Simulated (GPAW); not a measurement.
# The basis that the transmission of a Cr chain with a V atom on top of one atom needs, part 2 of 2

How well does a Cr chain with a V atom on top of one atom conduct at low bias, and how far do basis and functional move the answer?

GPAW 26.7.0; GPAW LCAO, PAW setups; Landauer transmission from Green's functions with principal layers (ASE), zero bias.

So far, conductance (G₀): step 2 (GPAW, dzp, PBE, GPAW) 0.976; step 3 (basis szp(dzp), PBE, GPAW) 1.15; step 4 (basis sz(dzp), PBE, GPAW) 1.18; step 5 (LDA) 1.12.

### 8. Broadening 1e-05: eta = 1e-05

The broadening keeps the Green's functions finite; too large a value absorbs electrons where channels are open and leaks them where none are.

This step: GPAW LCAO, PAW setups; Landauer transmission from Green's functions with principal layers (ASE), zero bias (GPAW 26.7.0).

Input file run.py:

```python
import json
import numpy as np
from ase import Atoms
from ase.transport.calculators import TransportCalculator
from gpaw import GPAW, FermiDirac
from gpaw.lcao.tools import get_lcao_hamiltonian
from scipy.linalg import eigh

# The junction with lead layers at both ends, along the third cell vector
device = Atoms(
    ['Cr', 'Cr', 'Cr', 'Cr', 'Cr', 'Cr', 'V', 'Cr', 'Cr', 'Cr', 'Cr', 'Cr'],
    positions=[
        [4.50000, 4.50000, 1.20000],
        [4.50000, 4.50000, 3.60000],
        [4.50000, 4.50000, 6.00000],
        [4.50000, 4.50000, 8.40000],
        [4.50000, 4.50000, 10.80000],
        [4.50000, 4.50000, 13.20000],
        [6.69730, 4.50000, 13.20000],
        [4.50000, 4.50000, 15.60000],
        [4.50000, 4.50000, 18.00000],
        [4.50000, 4.50000, 20.40000],
        [4.50000, 4.50000, 22.80000],
        [4.50000, 4.50000, 25.20000]],
    cell=[[9.0, 0.0, 0.0], [0.0, 9.0, 0.0], [0.0, 0.0, 26.4]],
    pbc=True,
    magmoms=[4.0, 4.0, 4.0, 4.0, 4.0, 4.0, 2.0, 4.0, 4.0, 4.0, 4.0, 4.0])

# One principal layer of the lead: the first 3 atoms of the device
lead = Atoms(
    ['Cr', 'Cr', 'Cr'],
    positions=[
        [4.50000, 4.50000, 1.20000],
        [4.50000, 4.50000, 3.60000],
        [4.50000, 4.50000, 6.00000]],
    cell=[[9.0, 0.0, 0.0], [0.0, 9.0, 0.0], [0.0, 0.0, 7.2]],
    pbc=True,
    magmoms=[4.0, 4.0, 4.0])

settings = dict(mode='lcao', basis='dzp', xc='PBE', h=0.18,
                occupations=FermiDirac(0.1), maxiter=250,
                mixer=dict(beta=0.05, nmaxold=8, weight=100.0),
                convergence=dict(density=0.0001))
energies = np.arange(-2, 2 + 1e-9, 0.05)
eta = 1e-05
n1, n2 = 1, 1
# k and -k transmit alike, so half of the mesh across the current serves
mesh = [(i, j) for i in range(n1) for j in range(n2) if (i, j) <= (-i % n1, -j % n2)]
weights = np.array([1 if (i, j) == (-i % n1, -j % n2) else 2 for i, j in mesh]) / (n1 * n2)

# [... helper functions left out ...]
fermi_lead = ground_state(lead, (1, 1, 16), 'lead.txt')
fermi_device = ground_state(device, (1, 1, 3), 'device.txt')
# [... loop over the mesh left out, but for ...]
        # Shift the lead onto the potential of the device's first layer
        shift = ((H[:, 0, 0] - H0[:, 0, 0]) / S0[0, 0]).real.mean()
# [...]
kT = 8.617333e-5 * 500
bias = [0.1, 0.2, 0.5, 1.0, 1.5, 2.0]
# [... integrals and printing left out ...]
```

Run with:

```
> OMP_NUM_THREADS=1 OPENBLAS_NUM_THREADS=1 python run.py
```

What it wrote:

```text
basis functions: device 194, principal layer 45
Fermi level: lead -1.7630 eV, device -1.7268 eV; lead shifted by 0.0010 eV
largest coupling past the next layer 4.63e-05 eV, largest misfit of the first layer 0.050 eV
  E-E_F (eV)   T up        T down      [channel counts left out]
    -2.000    1.3648e+00  4.8291e-01
    -1.950    1.3811e+00  5.4260e-01
    -1.900    1.3955e+00  6.0247e-01
    -1.850    1.4075e+00  6.6417e-01
    -1.800    1.4168e+00  7.3113e-01
    -1.750    1.4231e+00  8.1005e-01
    -1.700    1.4260e+00  9.1200e-01
    -1.650    1.4254e+00  9.9832e-01
    -1.600    1.4178e+00  2.7964e-01
    -1.550    1.4140e+00  7.6869e-02
    -1.500    1.4119e+00  2.5260e-01
    -1.450    1.4391e+00  2.8739e-01
    -1.400    1.4739e+00  1.2388e-01
    -1.350    1.5028e+00  6.5697e-01
    -1.300    1.5503e+00  9.7921e-01
    -1.250    1.6076e+00  9.2101e-01
[...]
1.650    9.3237e-01  2.3517e+00
     1.700    9.2407e-01  2.3913e+00
     1.750    9.0655e-01  2.4232e+00
     1.800    8.7449e-01  2.4435e+00
     1.850    8.1544e-01  2.4472e+00
     1.900    7.0134e-01  2.4289e+00
     1.950    4.7699e-01  2.3803e+00
     2.000    1.3118e-01  2.2807e+00
conductance at 500 K: 0.97778 G0 a cell; thermopower 32.81 uV/K
current from the zero-bias T(E) at 0.1 V: 7.6503 uA
current from the zero-bias T(E) at 0.2 V: 15.662 uA
current from the zero-bias T(E) at 0.5 V: 40.474 uA
current from the zero-bias T(E) at 1.0 V: 82.519 uA
current from the zero-bias T(E) at 1.5 V: 123.64 uA
current from the zero-bias T(E) at 2.0 V: 173.13 uA
```

Run time: 3.1 min. Hardware: 1 thread of Arm Neoverse V2, shared host; peak memory 1.7 GiB.

This step gave:

```
conductance                                    : 0.9778 G₀
largest coupling past the next principal layer : 4.63e-5 eV
largest misfit of the first principal layer    : 0.04976 eV
shift that aligns the lead                     : 0.001048 eV
transmission at the Fermi level, spin up       : 0.7540
transmission at the Fermi level, spin down     : 0.9882
```

Each spin. Transmission, zone mean against energy, zero at the Fermi level:

```tsv
energy (eV)	T, spin up	T, spin down
-2.00	1.36	0.483
-1.90	1.40	0.602
-1.80	1.42	0.731
-1.70	1.43	0.912
-1.55	1.41	0.0769
-1.45	1.44	0.287
-1.35	1.50	0.657
-1.25	1.61	0.921
-1.15	1.65	0.891
-1.05	1.74	0.895
-0.90	1.72	0.912
-0.85	2.00	0.914
-0.80	1.38	0.924
-0.70	0.687	0.935
-0.60	0.828	0.946
-0.50	1.10	0.955
-0.45	1.89	0.959
-0.40	1.75	0.963
-0.25	1.52	0.974
-0.15	2.35	0.981
-0.05	1.11	0.986
0.00	0.754	0.988
0.05	0.623	0.990
0.15	0.549	0.994
0.25	0.0458	0.996
0.40	0.841	1.52
0.50	0.920	1.29
0.60	0.948	1.33
0.70	0.963	1.45
0.80	0.971	1.59
0.90	0.976	1.69
1.00	0.977	1.77
1.05	0.976	1.81
1.15	0.967	1.88
1.25	0.919	1.96
1.35	0.222	2.06
1.45	0.807	2.16
1.55	0.924	2.26
1.60	0.933	2.31
1.70	0.924	2.39
1.80	0.874	2.44
1.90	0.701	2.43
2.00	0.131	2.28
```

Not self-consistent under bias; the bias window is split evenly. The current through one cell, from the zero-bias transmission by bias:

```tsv
bias (V)	current through one cell, from the zero-bias transmission (μA)
0.100	7.65
0.200	15.7
0.500	40.5
1.000	82.5
1.500	124
2.000	173
```

Table of transmission of the three most open eigenchannels by energy, zero at the Fermi level:

```tsv
energy (eV)	channel 1 up	channel 2 up	channel 3 up	channel 1 down	channel 2 down	channel 3 down
-2.00	0.950	0.208	0.171	0.483	0	0
-1.85	0.920	0.256	0.185	0.664	0	0
-1.70	0.885	0.300	0.186	0.912	0	0
-1.50	0.821	0.340	0.180	0.253	0	0
-1.35	0.808	0.342	0.185	0.657	0	0
-1.20	0.834	0.339	0.182	0.898	0	0
-1.05	0.891	0.339	0.199	0.895	0	0
-0.90	0.989	0.354	0.140	0.912	0	0
-0.70	0.470	0.151	0.0611	0.935	0	0
-0.55	0.601	0.197	0.0780	0.950	0	0
-0.40	0.824	0.640	0.231	0.963	0	0
-0.25	0.743	0.590	0.183	0.974	0	0
-0.10	0.875	0.664	0.489	0.983	0	0
0.00	0.419	0.313	0.0227	0.988	0	0
0.10	0.303	0.252	0.00178	0.992	0	0
0.25	0.0458	8.8e-10	0	0.996	0	0
0.40	0.841	0	0	0.972	0.537	0.00675
0.55	0.937	0	0	0.999	0.224	0.0545
0.70	0.963	0	0	1.000	0.240	0.192
0.90	0.976	0	0	0.999	0.400	0.295
1.05	0.976	0	0	0.998	0.506	0.289
1.20	0.954	0	0	0.997	0.620	0.266
1.35	0.222	0	0	0.996	0.753	0.234
1.50	0.896	0	0	0.995	0.882	0.194
1.70	0.924	0	0	0.996	0.990	0.280
1.85	0.815	0	0	0.982	0.939	0.462
2.00	0.131	0	0	0.961	0.751	0.562
```

The conductance equals that of the dzp run to 0.2 %.

### 9. A second varied run

A last run, with other settings again.

Changes to run.py since step 8:

```diff
@@ -35,3 +35,3 @@
         [4.50000, 4.50000, 6.00000]],
-    cell=[[9.0, 0.0, 0.0], [0.0, 9.0, 0.0], [0.0, 0.0, 7.2]],
+    cell=[[9.0, 0.0, 0.0], [0.0, 9.0, 0.0], [0.0, 0.0, 6.48]],
     pbc=True,
@@ -40,3 +40,3 @@
 settings = dict(mode='lcao', basis='dzp', xc='PBE', h=0.18,
-                occupations=FermiDirac(0.1), maxiter=250,
+                occupations=FermiDirac(0.1), maxiter=75,
                 mixer=dict(beta=0.05, nmaxold=8, weight=100.0),
@@ -44,3 +44,3 @@
 energies = np.arange(-2, 2 + 1e-9, 0.05)
-eta = 1e-05
+eta = 0.0001
 n1, n2 = 1, 1
```

What it wrote:

```text
gpaw.KohnShamConvergenceError
```

The job ended after 2 min (1 thread; peak memory 0.46 GiB).

No converged result was reached; the numbers in the log don't describe the system.

The fault put into the input: a lead period that doesn't match its atoms, under a cap of 75 iterations, which ended the run (period = 6.48).

### 10. Summary of results

```json
{
  "conductance": "0.976 G₀",
  "transmission at the Fermi level, mean of the spins": "0.870"
}
```

What this shows: In the dzp basis the junction conducts 0.976 G₀ at 500 K, with T = 0.870 as the mean of the two spins at the Fermi level; no smaller basis tried comes within 10 % of that conductance. The conductance differs from T at the Fermi level because it averages T(E) over the thermal window, about 0.15 eV wide, in which T changes. Measured against the first run (dzp), the nearest curve is that of szp (r.m.s. 0.34) and the farthest that of sz (0.41). Over the compared runs wall time goes from 115 s (sz) to 187 s (dzp), on a shared host. The geometry was built from estimated bond lengths and not relaxed, so the numbers describe this model structure. The moments started parallel, and no other order was tried; chains of Cr or Mn atoms, among others, may prefer antiparallel neighbours. An evenly spaced straight chain is an idealisation: free chains tend to dimerise, zigzag or, where a band edge lies near the Fermi level, turn magnetic. The currents use the zero-bias T(E) throughout, which holds only while the bias is small against the distance to the nearest feature. One magnetic start was tried; another order may lie lower. Within about eight thermal energies of the Fermi level ln T(E) bends sharply from one computed energy to the next, or the lead's channel count changes, so the thermal averages, above all the thermopower, rest on an interpolation that may be rough.

[Logs are printed without paths, hosts, clocks, repeated set-up lines and the standing remarks that a program may print on its own settings, such as how far it seeks lower states.]

[Hosts, paths, dates, database ids (printed as entryN), source tags and the programs' standing remarks are cut or masked in the printed files.]
